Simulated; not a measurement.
# Gap series from Tc(0001) / 4.75 Å vacuum / Tc(0001), part 2 of 2

Aim: how fast does the conductance fall with the vacuum gap, starting from Tc(0001) / 4.75 Å vacuum / Tc(0001)?

unnamed code; plane-wave DFT, LDA, PAW files; density and current solved under bias between two reservoirs (Landauer), atoms on ideal sites.

So far, I/V at the lowest positive bias, per cell (G₀): step 2 (the sweep at 4.75 Å) 0.0937; step 3 (another cell, gap 6.5 A, plane to plane) 0.0139.

### 4. The sweep at 3.25 Å, gap 3.25 A, plane to plane

The electrodes are moved to 3.25 Å; the physical settings stay.

The cell differs from the one that the last finished run ended in (c 68.878 → 65.628 Å).

input.yaml reads:

```yaml
crystal:
  lattice:
    - [2.74, 0.0, 0.0]
    - [-1.37, 2.3729096064, 0.0]
    - [0.0, 0.0, 65.628]
  atoms:
    - { symbol: Tc, position: [0.3333333333, 0.6666666667, 0.1066617907] }
    - { symbol: Tc, position: [0.6666666667, 0.3333333333, 0.1401688304] }
    - { symbol: Tc, position: [0.3333333333, 0.6666666667, 0.1736758701] }
    - { symbol: Tc, position: [0.6666666667, 0.3333333333, 0.2071829097] }
    - { symbol: Tc, position: [0.3333333333, 0.6666666667, 0.2406899494] }
    - { symbol: Tc, position: [0.6666666667, 0.3333333333, 0.2741969891] }
    - { symbol: Tc, position: [0.3333333333, 0.6666666667, 0.3077040288] }
    - { symbol: Tc, position: [0.6666666667, 0.3333333333, 0.3412110684] }
    - { symbol: Tc, position: [0.3333333333, 0.6666666667, 0.3747181081] }
    - { symbol: Tc, position: [0.6666666667, 0.3333333333, 0.4082251478] }
    - { symbol: Tc, position: [0.3333333333, 0.6666666667, 0.4417321875] }
    - { symbol: Tc, position: [0.6666666667, 0.3333333333, 0.4752392272] }
    - { symbol: Tc, position: [0.6666666667, 0.3333333333, 0.5247607728] }
    - { symbol: Tc, position: [0.3333333333, 0.6666666667, 0.5582678125] }
    - { symbol: Tc, position: [0.6666666667, 0.3333333333, 0.5917748522] }
    - { symbol: Tc, position: [0.3333333333, 0.6666666667, 0.6252818919] }
    - { symbol: Tc, position: [0.6666666667, 0.3333333333, 0.6587889316] }
    - { symbol: Tc, position: [0.3333333333, 0.6666666667, 0.6922959712] }
    - { symbol: Tc, position: [0.6666666667, 0.3333333333, 0.7258030109] }
    - { symbol: Tc, position: [0.3333333333, 0.6666666667, 0.7593100506] }
    - { symbol: Tc, position: [0.6666666667, 0.3333333333, 0.7928170903] }
    - { symbol: Tc, position: [0.3333333333, 0.6666666667, 0.8263241299] }
    - { symbol: Tc, position: [0.6666666667, 0.3333333333, 0.8598311696] }
    - { symbol: Tc, position: [0.3333333333, 0.6666666667, 0.8933382093] }
kpoints:
  mp_grid: { grid: [8, 8, 1] }
hamiltonian:
  xc: lda
scf:
  occupations: { method: fermi_dirac, width: 0.1 }
  max_iter: 80
output:
  current_voltage:
    leads: [[5, 7], [17, 19]]
    bias: [0.6]
    kmesh: [24, 24]
    de: 0.036
    electrode_ends: [11, 12]
  write_potential: true
  write_density: true
  volumetric_format: npy
```

On the command line:

```
dft run input.yaml --threads 4 --pin off --max-ram 15360MiB --backend cpu --events-out ev --progress --plain --runs-dir out
```

Numbers of over 12 decimals in the logs are rounded to 6 here.

The log of the run:

```text
[...]
Crystal: 24 atoms, lattice volume = 426.698 Å³
Basis set: ecut = 500 eV, 10535 PW (Γ)
Bands: 216, of which v1, the nominal top of the filled ones, is band 180 counted from 1 (179 counted from 0)
Symmetry: 12 space group operations
[...]
k-points: 10 of 64 (time reversal used)
[...]
k-point 2: bands = [... 176 lower, 16.3081, 16.3241, 16.4014, 16.4159, 16.6402, 16.6567, 16.7910, 16.8799, ... 32 higher]
  k-point 9: bands = [... 176 lower, 16.6952, 16.7208, 16.7930, 16.8226, 16.9640, 17.0029, 17.2797, 17.3384, ... 32 higher]
--- Current–voltage curve ---
[...]
electrodes : end at 31.19 and 34.44 Å
  density    : 347 bands, filled at a thermal energy of 1.000e-1 eV; current at 300 K
[...]
At 0 V the conductance is 3.5572e-5 S, 5.4711e14 S/m².
[key lines of the parts left out:]
SCF converged after 10 iterations
Free energy (F): -126746.561490 eV
Fermi energy:    16.843029 eV
```

Run time: 12 min. Hardware: 4 threads of Arm Neoverse V1, shared host; peak memory 4.4 GiB; 36 min of CPU time.

This step gave:

| Item | Value |
| --- | --- |
| free energy | -126746.5615 eV |
| energy at zero smearing | -126746.1580 eV |
| Fermi energy | 16.84 eV |
| conductance at 0 V | 5.47e14 S/m² |
| conductance at 0 V per cell | 0.4591 G₀ |
| current at 0.6 V | 1.93e-5 A |
| voltage drop at 0.6 V | 0.4296 V |
| I/V at the lowest positive bias, per cell | 0.4151 G₀ |

Cell area 6.502 Å². The current through one cell, I by bias:

| bias (V) | current through one cell, I (μA) |
| --- | --- |
| 0.000 | 0 |
| 0.600 | 19.3 |

I/V at 0.6 V is 0.4151 G0 per cell, against 0.01388 at 6.5 Å.

By hand for the two widest gaps: β = ln(0.0937/0.0139) / (6.5 − 4.75) Å = 1.09 Å⁻¹, and ħ²β²/8m = 0.9525 eV Å² × β² = 1.13 eV.

### 5. Cost and result by level

Times are for 4 threads of Arm Neoverse V1, shared host. Results by setting:

| no. | gap (A, plane to plane) | I/V at the lowest positive bias, per cell (G₀) | current at 0.6 V (A) | time | memory (GiB) |
| --- | --- | --- | --- | --- | --- |
| 1 | 3.25 | 0.4151 | 1.93e-5 | 12 min | 4.4 |
| 2 | 4.75 | 0.09370 | 4.36e-6 | 11 min | 4.9 |
| 3 | 6.5 | 0.01388 | 6.45e-7 | 11 min | 4.7 |

The runs together. Table of transmission per spin at 0 V, zone mean by energy, zero at the Fermi level:

| energy (eV) | 3.25 | 4.75 | 6.5 |
| --- | --- | --- | --- |
| -0.288 | 0.528 | 0.117 | 0.0285 |
| -0.252 | 0.509 | 0.0882 | 0.0260 |
| -0.216 | 0.511 | 0.0897 | 0.0266 |
| -0.180 | 0.490 | 0.107 | 0.0174 |
| -0.144 | 0.484 | 0.132 | 0.0148 |
| -0.108 | 0.467 | 0.163 | 0.0107 |
| -0.072 | 0.477 | 0.144 | 0.00982 |
| -0.036 | 0.478 | 0.127 | 0.0228 |
| 0.000 | 0.455 | 0.154 | 0.0301 |
| 0.036 | 0.439 | 0.161 | 0.0586 |
| 0.072 | 0.415 | 0.160 | 0.0241 |
| 0.108 | 0.434 | 0.154 | 0.0264 |
| 0.144 | 0.443 | 0.161 | 0.0301 |
| 0.180 | 0.440 | 0.172 | 0.0131 |
| 0.216 | 0.419 | 0.161 | 0.0103 |
| 0.252 | 0.425 | 0.197 | 0.0101 |
| 0.288 | 0.396 | 0.191 | 0.0348 |

### 6. Results

```json
{
 "I/V at 0.6 V, gap 3.25 Å": "0.4151 G0 per cell",
 "I/V at 0.6 V, gap 4.75 Å": "0.09370 G0 per cell",
 "I/V at 0.6 V, gap 6.5 Å": "0.01388 G0 per cell",
 "decay constant β over all gaps": "1.05 Å⁻¹",
 "decay constant β between the two widest gaps": "1.09 Å⁻¹",
 "apparent barrier ħ²β²/8m from the widest gaps": "1.13 eV"
}
```

**Reading.** Between the two widest gaps the current (at 0.6 V) falls by a factor of 3.0 per ångström (β = 1.1 Å⁻¹), an apparent barrier of 1.1 eV. The gaps are counted from plane to plane of nuclei. Over all gaps β is 1.0 Å⁻¹, lower, since the current saturates towards contact (0.42 G0 per cell at 3.25 Å). That is far under a work function; overlap of the surface potentials can't be assumed to explain it, and resonant states of the two faces may carry the current. The conductance at 0 V is 1.6 times I/V at 4.75 Å and 2.3 times I/V at 6.5 Å. At 6.5 Å the 0 V transmission averaged over ±0.3 eV is 0.023; the step from there to 0.014 is the change of the transmission under bias. The decay is taken from the current. At 0.6 V the share of the bias that falls between the cuts in the two leads rises from 72 % at 3.25 Å to 98.6 % at 6.5 Å. On every other k-point the current at 6.5 Å differs by up to 18 % (at 0.6 V), so the mesh isn't converged.

[Logs are printed without paths, hosts, clocks, repeated set-up lines and the standing remarks that a program may print on its own settings, such as how far it seeks lower states.]

[Hosts, paths, dates, database ids (printed as entryN), source tags and the programs' standing remarks are cut or masked in the printed files.]
